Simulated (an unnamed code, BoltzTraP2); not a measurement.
# Strain and the band edges of Ba2TeS (invented, CuAu-ordered zincblende type)

Aim: how do the band edges of Ba2TeS (invented, CuAu-ordered zincblende type) move and split under small strains? The cell was relaxed beforehand at this level; its volume lies 9.2 % under that of the starting entry.

Method: DFT PBE, scalar-relativistic, plane waves, PAW, in the unnamed code.

### 1. The structure

Symmetry: P-4m2, No. 115, tetragonal system. The conventional cell has a = 5.237 Å, b = 5.237 Å, c = 7.429 Å, α = 90.00°, β = 90.00°, γ = 90.00°. S has 4 Ba at 3.08 Å nearest. Nearest to Te lie 4 Ba at 3.35 Å. Nearest to Ba lie 2 S at 3.08 Å and 2 Te at 3.35 Å. Farther neighbours and most contacts between anions are not listed.

Coordinates:

```cif
data_structure
_symmetry_space_group_name_H-M 'P 1'
_symmetry_Int_Tables_number 1
_cell_length_a 5.2366
_cell_length_b 5.2366
_cell_length_c 7.4286
_cell_angle_alpha 90.000
_cell_angle_beta 90.000
_cell_angle_gamma 90.000
_cell_volume 203.71
loop_
_atom_site_label
_atom_site_type_symbol
_atom_site_fract_x
_atom_site_fract_y
_atom_site_fract_z
_atom_site_occupancy
S1 S 0.00000 0.00000 0.00000 1
Te2 Te 0.50000 0.50000 0.50000 1
Ba3 Ba 0.00000 0.50000 0.21764 1
Ba4 Ba 0.50000 0.00000 0.78236 1
```

### 2. Tight relaxation

The runs that follow take small differences, which need a base closer to rest than an ordinary relaxation gives.

Input file input.yaml:

```yaml
crystal:
  lattice:
    - [5.236633722, 0.0, 0.0]
    - [0.0, 5.236633722, 0.0]
    - [0.0, 0.0, 7.4286447537]
  atoms:
    - { symbol: S, position: [0.0, 0.0, 0.0] }
    - { symbol: Te, position: [0.5, 0.5, 0.5] }
    - { symbol: Ba, position: [0.0, 0.5, 0.2176359505] }
    - { symbol: Ba, position: [0.5, 0.0, 0.7823640495] }
kpoints:
  mp_grid: { grid: [6, 6, 4] }
hamiltonian:
  xc: pbe
scf:
  occupations: { method: fixed }
output:
  forces: true
  stress: true
  eigenvalues: true
relax:
  adjacent_minimum: "off"
  f_tol: 0.001
  max_steps: 60
  cell: { stress_tol: 0.01 }
```

Started as:

```sh
$ dft run input.yaml --threads 2 --pin off --max-ram 5120MiB --backend cpu --events-out ev --progress --plain --runs-dir out
```

Numbers of over 12 decimals in the logs are rounded to 6 here.

Log:

```text
Engine: dft, aarch64-unknown-linux-gnu
Pseudopotentials: kind: paw
Pseudopotential: S, paw, valence charge 6, recommended cutoff 420 eV (normal), S.paw
Pseudopotential: Te, paw, valence charge 16, recommended cutoff 420 eV (normal), Te.paw
Pseudopotential: Ba, paw, valence charge 10, recommended cutoff 420 eV (normal), Ba.paw
Functional definition: PBE
  parameter kappa = 0.804
[...]
F+E_penalty+E_count = -19787.93795559 eV   max|allowed force component| = 4.259e-4 eV/Å   (the final SCF, on the basis selected at the relaxed cell)
  cell:  # Å, volume = 203.6372 Å³
    - [5.251326, 0, 2.087657998257277e-18]
    - [0, 5.251326, 0]
    - [2.9615341571666555e-18, 0, 7.384469]
  atoms:
    - { symbol: S, position: [0, 0, 0] }
    - { symbol: Te, position: [0.5, 0.5, 0.500000] }
    - { symbol: Ba, position: [0, 0.5, 0.217170] }
    - { symbol: Ba, position: [0.5, 0.0, 0.782830] }
[key lines of the parts left out:]
SCF converged after 7 iterations
Free energy (F): -19787.937956 eV
Fermi energy:    3.332266 eV
P = ⅓ Tr σ = -0.0012 GPa (-0.012 kbar)
```

Wall time 53 s (2 threads of Arm Neoverse V2, shared host); peak memory 0.49 GiB.

The steps of the relaxation:

| step | energy less that of the first step (eV) | largest force component (eV/Å) | pressure (GPa) | volume (Å³) |
| --- | --- | --- | --- | --- |
| 1 | 0.0000 | 0.0015 | -0.01 | 203.71 |
| 2 | 0.0000 | 0.0004 | 0.00 | 203.66 |
| 3 | 0.0000 | 0.0018 | 0.01 | 203.53 |
| 4 | 0.0000 | 0.0012 | 0.01 | 203.59 |
| 5 | -0.0001 | 0.0001 | 0.00 | 203.64 |
| 6 | -0.0001 | 0.0004 | 0.00 | 203.64 |
| 7* | -0.0001 | 0.0004 | 0.00 | 203.64 |

Relaxation steps marked * repeat the geometry before them on a plane-wave basis chosen anew for their cell, so energy and pressure can jump there.

The run keeps the 8 symmetry operations that it works with, so distortions that break them were not tested.

| conventional cell, symmetrised | before | after | change |
| --- | --- | --- | --- |
| a (Å) | 5.237 | 5.251 | +0.3 % |
| b (Å) | 5.237 | 5.251 | +0.3 % |
| c (Å) | 7.429 | 7.384 | -0.6 % |
| volume (Å³/atom) | 50.93 | 50.91 | -0.0 % |

Final coordinates:

```xyz
4
Lattice="5.2513 0.0000 0.0000 0.0000 5.2513 0.0000 0.0000 0.0000 7.3845" Properties=species:S:1:pos:R:3 pbc="T T T"
S     0.0000    0.0000    0.0000
Te    2.6257    2.6257    3.6922
Ba    0.0000    2.6257    1.6037
Ba    2.6257    0.0000    5.7808
```

This step gave:

| Property | Result |
| --- | --- |
| free energy | -19787.9380 eV |
| pressure | -0.001151 GPa |
| energy per atom | -4946.9845 eV |
| volume per atom | 50.91 Å³ |
| VBM k | 0, 0, 0 |
| CBM k | 0, 0, 0 |
| gap on the ground-state mesh | 2.247 eV |
| direct gap on the ground-state mesh | 2.247 eV |

The cell shrank by 0.0 % in volume.

### 3. Effective masses

The curvature is taken from levels at small steps around each extremum, in 13 directions and at two step lengths.

Input file input.yaml:

```yaml
crystal:
  lattice:
    - [5.2513255537, 0.0, 0.0]
    - [0.0, 5.2513255537, 0.0]
    - [0.0, 0.0, 7.3844693689]
  atoms:
    - { symbol: S, position: [0.0, 0.0, 0.0] }
    - { symbol: Te, position: [0.5, 0.5, 0.5] }
    - { symbol: Ba, position: [0.0, 0.5, 0.2171703139] }
    - { symbol: Ba, position: [0.5, 0.0, 0.7828296861] }
kpoints:
  mp_grid: { grid: [6, 6, 4] }
hamiltonian:
  xc: pbe
scf:
  occupations: { method: gaussian, width: 0.01 }
  n_extra_bands: 10
output:
  eigenvalues: true
  eigenstates:
    kpoints:
      - [0.0, 0.0, 0.0]
      - [0.006686195, 0.0, 0.0]
      - [0.0, 0.006686195, 0.0]
      - [0.0, 0.0, 0.009402198]
      - [0.004727854, 0.004727854, 0.0]
      - [0.004727854, -0.004727854, 0.0]
      - [0.004727854, 0.0, 0.006648358]
      - [0.004727854, 0.0, -0.006648358]
      [... 204 more points cut here ...]
checkpoint:
  read: start.run
  write: ck
  compress: false
  write_wavefunctions: false
  write_every: 100000
```

Log:

```text
Warning: checkpoint.read: basis.xc_grid differs: saved 2, current 1 (points along each axis for each point of the dense box; where the key is left out runs that use forces, runs that use the stress, dielectric runs by a finite field, finite-displacement phonons, runs of phonons.displacement_patterns under a GGA or a meta-GGA, phonons by method: dfpt, dielectric runs by the response, runs on support functions, runs on [...]
[...]
--- Band table (eV; the first three rows and the last of 30) ---
  k-point 0: bands = [... 17 lower, 2.5009, 2.6636, 3.3323, 3.3323, 5.5792, 6.4600, 7.3436, 7.6643, ... 6 higher]
  k-point 1: bands = [... 17 lower, 2.5353, 2.5353, 3.2708, 3.2708, 5.9891, 6.5436, 7.5923, 7.6988, ... 6 higher]
  k-point 2: bands = [... 17 lower, 2.5755, 2.5755, 3.2042, 3.2042, 6.4540, 6.8674, 7.4491, 7.5092, ... 6 higher]
  k-point 29: bands = [... 17 lower, 2.8679, 2.8679, 3.0861, 3.2193, 6.1296, 6.5114, 7.0298, 7.0298, ... 6 higher]
[key lines of the parts left out:]
SCF converged after 2 iterations
Free energy (F): -19787.938099 eV
Fermi energy:    4.455746 eV
```

Run time: 56 s. Hardware: 2 threads; peak memory 0.86 GiB; 1.9 min of CPU time.

Numbers from this step:

- free energy: -19787.9381 eV
- gap: 2.247 eV
- least direct gap at the extrema: 2.247 eV

Principal masses from central differences at 0.008 and 0.03 1/Å; none where several bands meet, where no mass tensor could be fitted or where the gap at the point is too small for a parabola. Band extrema:

| band | point | k1 | k2 | k3 | valleys in the zone | degeneracy | E - E_VBM (eV) | direct gap there (eV) | m1 (m_e) | m2 (m_e) | m3 (m_e) | DOS mass of one valley (m_e) | conductivity mass (m_e) | non-parabolicity (1/eV) |
| --- | --- | --- | --- | --- | --- | --- | --- | --- | --- | --- | --- | --- | --- | --- |
| conduction | Γ | 0 | 0 | 0 | 1 | 1 | 2.247 | 2.247 | 0.359 | 0.497 | 0.497 | 0.446 | 0.441 | - |
| conduction | A | -0.5 | -0.5 | -0.5 | 1 | 1 | 2.797 | 2.91 | 1.72 | 1.72 | 10.3 | 3.13 | 2.39 | - |
| valence | Γ | 0 | 0 | 0 | 1 | 2 | 0 | 2.247 | - | - | - | - | - | - |
| valence | A | -0.5 | -0.5 | -0.5 | 1 | 1 | -0.113 | 2.91 | 1.57 | 1.57 | 12.3 | 3.12 | 2.21 | - |

The refined gap is 2.247 eV, within a few meV of the value on the ground-state mesh. Spin–orbit coupling is left out, and with these heavy atoms it can move the edges and change the masses.

### 4. Strained cell: uniform, +0.5 %

Uniform scaling of the cell gives the volume potentials and the stiffness against it.

The cell differs from the one that the last finished run ended in (a 5.251 → 5.278 Å, b 5.251 → 5.278 Å, c 7.384 → 7.421 Å).

Input file input.yaml:

```yaml
crystal:
  lattice:
    - [5.2775821814, 0.0, 0.0]
    - [0.0, 5.2775821814, 0.0]
    - [0.0, 0.0, 7.4213917157]
  atoms:
    - { symbol: S, position: [0.0, 0.0, 0.0] }
    - { symbol: Te, position: [0.5, 0.5, 0.5] }
    - { symbol: Ba, position: [0.0, 0.5, 0.2171703139] }
    - { symbol: Ba, position: [0.5, 0.0, 0.7828296861] }
kpoints:
  mp_grid: { grid: [4, 4, 4] }
hamiltonian:
  xc: pbe
scf:
  occupations: { method: gaussian, width: 0.01 }
  n_extra_bands: 8
output:
  forces: true
  stress: true
  eigenvalues: true
  eigenstates: { kpoints: [[0.0, 0.0, 0.0], [0.5, 0.5, 0.5], [0.0, 0.0, 0.0]] }
  write_potential: true
  volumetric_format: npy
relax:
  adjacent_minimum: "off"
  f_tol: 0.002
  max_steps: 30
```

Log:

```text
[...]
k-point 17: bands = [... 17 lower, 2.7701, 2.7701, 2.9808, 3.1086, 6.0187, 6.4047, 6.9132, 6.9132, ... 4 higher]
--- Relaxed structure (3 steps of the walk, 3 accepted, 0 SCFs on fresh bases) ---
  F+E_penalty+E_count = -19787.93448771 eV   max|allowed force component| = 2.026e-5 eV/Å
  atoms:
    - { symbol: S, position: [0, 0.0, 0] }
    - { symbol: Te, position: [0.5, 0.5, 0.500000] }
    - { symbol: Ba, position: [0, 0.5, 0.217406] }
    - { symbol: Ba, position: [0.5, 0.0, 0.782594] }
[key lines of the parts left out:]
SCF converged after 5 iterations
Free energy (F): -19787.934488 eV
Fermi energy:    4.339651 eV
P = ⅓ Tr σ = -0.3290 GPa (-3.290 kbar)
```

The job ended after 15 s (2 threads; peak memory 0.45 GiB).

Hardly anything moved in the relaxation; the energy changed by under 0.2 meV an atom.

A gap read on the k-mesh alone can miss the band edges.

From the run's Fermi level; bands 1 to 21 are filled. Levels at the listed points:

| k1 | k2 | k3 | band 19 (eV) | band 20 (eV) | band 21 (eV) | band 22 (eV) | band 23 (eV) | band 24 (eV) |
| --- | --- | --- | --- | --- | --- | --- | --- | --- |
| 0 | 0 | 0 | -1.766 | -1.117 | -1.117 | 1.117 | 2.005 | 2.877 |
| 0.5 | 0.5 | 0.5 | -1.57 | -1.359 | -1.231 | 1.679 | 2.065 | 2.574 |
| 0 | 0 | 0 | -1.766 | -1.117 | -1.117 | 1.117 | 2.005 | 2.877 |

The pressure is -0.33 GPa.

### 5. Strained cell: uniform, -0.5 %

The same strain reversed: the difference of the two runs gives the linear term.

The cell differs from the one that the last finished run ended in (a 5.278 → 5.225 Å, b 5.278 → 5.225 Å, c 7.421 → 7.348 Å).

Changes to input.yaml since step 4:

```diff
@@ -2,5 +2,5 @@
   lattice:
-    - [5.2775821814, 0.0, 0.0]
-    - [0.0, 5.2775821814, 0.0]
-    - [0.0, 0.0, 7.4213917157]
+    - [5.2250689259, 0.0, 0.0]
+    - [0.0, 5.2250689259, 0.0]
+    - [0.0, 0.0, 7.3475470221]
   atoms:
```

Log:

```text
[...]
Crystal: 4 atoms, lattice volume = 200.598 Å³
Basis set: ecut = 420 eV, 3929 PW (Γ), exchange–correlation on 72×72×100 points (8 copies of the dense FFT grid, shifted against one another)
Bands: 29, of which v1, the nominal top of the filled ones, is band 21 counted from 1 (20 counted from 0)
Symmetry: 8 space group operations
[...]
k-point 17: bands = [... 17 lower, 2.9679, 2.9679, 3.1945, 3.3330, 6.2436, 6.6182, 7.1492, 7.1492, ... 4 higher]
--- Relaxed structure (3 steps of the walk, 3 accepted, 0 SCFs on fresh bases) ---
  F+E_penalty+E_count = -19787.93441825 eV   max|allowed force component| = 1.171e-4 eV/Å
  atoms:
    - { symbol: S, position: [0, 0.0, 0] }
    - { symbol: Te, position: [0.5, 0.5, 0.5] }
    - { symbol: Ba, position: [0, 0.5, 0.217016] }
    - { symbol: Ba, position: [0.5, 0.0, 0.782984] }
[key lines of the parts left out:]
SCF converged after 4 iterations
Free energy (F): -19787.934418 eV
Fermi energy:    4.574957 eV
P = ⅓ Tr σ = 0.3498 GPa (3.498 kbar)
```

Run time: 14 s. Hardware: 2 threads; peak memory 0.45 GiB; 27 s of CPU time.

Hardly anything moved in the relaxation; the energy changed by under 0.2 meV an atom.

From the run's Fermi level; bands 1 to 21 are filled. Levels at the listed points:

| k1 | k2 | k3 | band 19 (eV) | band 20 (eV) | band 21 (eV) | band 22 (eV) | band 23 (eV) | band 24 (eV) |
| --- | --- | --- | --- | --- | --- | --- | --- | --- |
| 0 | 0 | 0 | -1.819 | -1.131 | -1.131 | 1.131 | 2.001 | 2.899 |
| 0.5 | 0.5 | 0.5 | -1.607 | -1.38 | -1.242 | 1.669 | 2.043 | 2.574 |
| 0 | 0 | 0 | -1.819 | -1.131 | -1.131 | 1.131 | 2.001 | 2.899 |

The pressure is 0.35 GPa.

### 6. Strained cell: along x, +0.5 %

A stretch along x gives the potentials and stresses for that axis.

The cell differs from the one that the last finished run ended in (a 5.225 → 5.278 Å, b 5.225 → 5.251 Å, c 7.348 → 7.384 Å).

Changes to input.yaml since step 5:

```diff
@@ -2,5 +2,5 @@
   lattice:
-    - [5.2250689259, 0.0, 0.0]
-    - [0.0, 5.2250689259, 0.0]
-    - [0.0, 0.0, 7.3475470221]
+    - [5.2775821814, 0.0, 0.0]
+    - [0.0, 5.2513255537, 0.0]
+    - [0.0, 0.0, 7.3844693689]
   atoms:
```

Log:

```text
[...]
Crystal: 4 atoms, lattice volume = 204.655 Å³
Basis set: ecut = 420 eV, 4001 PW (Γ), exchange–correlation on 72×72×100 points (8 copies of the dense FFT grid, shifted against one another)
Bands: 29, of which v1, the nominal top of the filled ones, is band 21 counted from 1 (20 counted from 0)
Symmetry: 4 space group operations
[...]
k-point 26: bands = [... 17 lower, 2.8317, 2.8374, 3.0532, 3.1833, 6.0914, 6.4754, 6.9820, 6.9955, ... 4 higher]
--- Relaxed structure (3 steps of the walk, 3 accepted, 0 SCFs on fresh bases) ---
  F+E_penalty+E_count = -19787.93722046 eV   max|allowed force component| = 9.440e-4 eV/Å
  atoms:
    - { symbol: S, position: [0.0, 0, -0.00053279] }
    - { symbol: Te, position: [0.5, 0.500000, 0.499518] }
    - { symbol: Ba, position: [0.0, 0.500000, 0.217664] }
    - { symbol: Ba, position: [0.5, 0, 0.783351] }
[key lines of the parts left out:]
SCF converged after 4 iterations
Free energy (F): -19787.937220 eV
Fermi energy:    4.419007 eV
P = ⅓ Tr σ = -0.1141 GPa (-1.141 kbar)
```

Run time: 20 s. Hardware: 2 threads; peak memory 0.48 GiB.

Hardly anything moved in the relaxation; the energy changed by under 0.2 meV an atom.

From the run's Fermi level; bands 1 to 21 are filled. Levels at the listed points:

| k1 | k2 | k3 | band 19 (eV) | band 20 (eV) | band 21 (eV) | band 22 (eV) | band 23 (eV) | band 24 (eV) |
| --- | --- | --- | --- | --- | --- | --- | --- | --- |
| 0 | 0 | 0 | -1.785 | -1.132 | -1.12 | 1.12 | 2.003 | 2.884 |
| 0.5 | 0.5 | 0.5 | -1.582 | -1.366 | -1.236 | 1.672 | 2.056 | 2.563 |
| 0 | 0 | 0 | -1.785 | -1.132 | -1.12 | 1.12 | 2.003 | 2.884 |

### 7. Strained cell: along x, -0.5 %

The same strain reversed: the difference of the two runs gives the linear term.

The cell differs from the one that the last finished run ended in (a 5.278 → 5.225 Å).

Changes to input.yaml since step 6:

```diff
@@ -2,3 +2,3 @@
   lattice:
-    - [5.2775821814, 0.0, 0.0]
+    - [5.2250689259, 0.0, 0.0]
     - [0.0, 5.2513255537, 0.0]
```

Log:

```text
[...]
Crystal: 4 atoms, lattice volume = 202.619 Å³
Basis set: ecut = 420 eV, 3977 PW (Γ), exchange–correlation on 72×72×100 points (8 copies of the dense FFT grid, shifted against one another)
Bands: 29, of which v1, the nominal top of the filled ones, is band 21 counted from 1 (20 counted from 0)
Symmetry: 4 space group operations
[...]
k-point 26: bands = [... 17 lower, 2.8985, 2.9047, 3.1197, 3.2561, 6.1691, 6.5462, 7.0650, 7.0788, ... 4 higher]
--- Relaxed structure (4 steps of the walk, 4 accepted, 0 SCFs on fresh bases) ---
  F+E_penalty+E_count = -19787.93722087 eV   max|allowed force component| = 6.936e-5 eV/Å
  atoms:
    - { symbol: S, position: [0.0, 0.0, 0.000519654] }
    - { symbol: Te, position: [0.5, 0.5, 0.500509] }
    - { symbol: Ba, position: [0.0, 0.5, 0.216748] }
    - { symbol: Ba, position: [0.5, 0.0, 0.782223] }
[key lines of the parts left out:]
SCF converged after 4 iterations
Free energy (F): -19787.937221 eV
Fermi energy:    4.499443 eV
P = ⅓ Tr σ = 0.1144 GPa (1.144 kbar)
```

Run time: 27 s. Hardware: 2 threads; peak memory 0.48 GiB; 53 s of CPU time.

Hardly anything moved in the relaxation; the energy changed by under 0.2 meV an atom.

From the run's Fermi level; bands 1 to 21 are filled. Levels at the listed points:

| k1 | k2 | k3 | band 19 (eV) | band 20 (eV) | band 21 (eV) | band 22 (eV) | band 23 (eV) | band 24 (eV) |
| --- | --- | --- | --- | --- | --- | --- | --- | --- |
| 0 | 0 | 0 | -1.806 | -1.133 | -1.121 | 1.121 | 1.997 | 2.886 |
| 0.5 | 0.5 | 0.5 | -1.595 | -1.38 | -1.243 | 1.67 | 2.047 | 2.566 |
| 0 | 0 | 0 | -1.806 | -1.133 | -1.121 | 1.121 | 1.997 | 2.886 |

### 8. Strained cell: along z, +0.5 %

A stretch along z gives the potentials and stresses for that axis.

The cell differs from the one that the last finished run ended in (a 5.225 → 5.251 Å, c 7.384 → 7.421 Å).

Changes to input.yaml since step 7:

```diff
@@ -2,5 +2,5 @@
   lattice:
-    - [5.2250689259, 0.0, 0.0]
+    - [5.2513255537, 0.0, 0.0]
     - [0.0, 5.2513255537, 0.0]
-    - [0.0, 0.0, 7.3844693689]
+    - [0.0, 0.0, 7.4213917157]
   atoms:
```

Log:

```text
[...]
Crystal: 4 atoms, lattice volume = 204.655 Å³
Basis set: ecut = 420 eV, 4001 PW (Γ), exchange–correlation on 72×72×100 points (8 copies of the dense FFT grid, shifted against one another)
Bands: 29, of which v1, the nominal top of the filled ones, is band 21 counted from 1 (20 counted from 0)
Symmetry: 8 space group operations
[...]
k-point 17: bands = [... 17 lower, 2.8363, 2.8363, 3.0460, 3.1803, 6.0955, 6.4749, 6.9955, 6.9955, ... 4 higher]
--- Relaxed structure (3 steps of the walk, 3 accepted, 0 SCFs on fresh bases) ---
  F+E_penalty+E_count = -19787.93730648 eV   max|allowed force component| = 3.468e-5 eV/Å
  atoms:
    - { symbol: S, position: [0, 0.0, 0] }
    - { symbol: Te, position: [0.500000, 0.500000, 0.500000] }
    - { symbol: Ba, position: [0, 0.500000, 0.217507] }
    - { symbol: Ba, position: [0.500000, 0.0, 0.782493] }
[key lines of the parts left out:]
SCF converged after 5 iterations
Free energy (F): -19787.937306 eV
Fermi energy:    4.418968 eV
P = ⅓ Tr σ = -0.1104 GPa (-1.104 kbar)
```

Wall time 15 s (2 threads); peak memory 0.45 GiB; 30 s of CPU time.

(Continued in part 2 of 2.)

[Launcher and loader lines and one remark on files are left out of these logs.]

[Logs are printed without paths, hosts, clocks, repeated set-up lines and the standing remarks that a program may print on its own settings, such as how far it seeks lower states.]

[Hosts, paths, dates, database ids (printed as entryN), source tags and the programs' standing remarks are cut or masked in the printed files.]
